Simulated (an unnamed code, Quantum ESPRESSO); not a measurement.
Records of electronic-structure calculations.

```
Evanescent states of BeSe, zinc blende type, lattice constant set to 4.973 Å
1.0
     3.51644    0.00000    0.00000
     0.00000    3.51644    0.00000
     0.00000    0.00000    4.97300
Be Se
2 2
Direct
  0.00000 0.00000 0.00000
  0.50000 0.50000 0.50000
  0.50000 0.00000 0.25000
  0.00000 0.50000 0.75000
# method: plane-wave DFT, PBE, GBRV ultrasoft pseudopotentials (and 2 further levels or steps)
# program: Quantum ESPRESSO 7.5 and the unnamed code
# settings of one run: cutoff 40 Ry, fixed occupations, nbnd 14, SCF threshold 1.00e-9 Ry, gbrv-pbe-1.5 potentials, 8×8×6 k-mesh
# notes: The structure was built from a prototype and need not be the compound’s stable phase. A semilocal gap is too small, often by a third to a half and by more in narrow-gap crystals, so real barriers decay faster. Spin-orbit coupling is left out; depending on the atoms that carry the levels of interest, it can split and shift them by tens to hundreds of meV.
# gap on the SCF mesh: 2.38 eV
# smallest κ at mid-gap among the four k points, at the zone centre: 0.242 Å⁻¹
# peak of the smallest κ in the stop band at the zone centre: 0.275 Å⁻¹
# peak of the smallest κ in the stop band at (1/4, 0): 0.330 Å⁻¹
# energy of the peak at the zone centre, over the highest filled level: 1.92 eV
# peak at the zone centre by the unnamed code: 0.275 Å⁻¹
```

Wall times in the study that this comes from, which may hold more runs than are used here (PBE, BeSe, 4 atoms), on shared hosts:

| program | run | k-mesh | cutoff | hardware | wall time |
| --- | --- | --- | --- | --- | --- |
| unnamed code | SCF and transmission | 8×8×6 | 420 eV | 2 threads of Arm Neoverse V1 | 14 s |

Each time is that of one step. Some steps read the files of earlier runs, which need not all be listed here.

[Logs are printed without paths, hosts, clocks, repeated set-up lines and the standing remarks that a program may print on its own settings, such as how far it seeks lower states.]

[Hosts, paths, dates, database ids (printed as entryN), source tags and the programs' standing remarks are cut or masked in the printed files.]

[Maps of the electrostatic potential energy from the unnamed code leave out the sawtooth potential of an applied field or a dipole correction, so their vacuum need not be flat; planar profiles and work functions include it.]
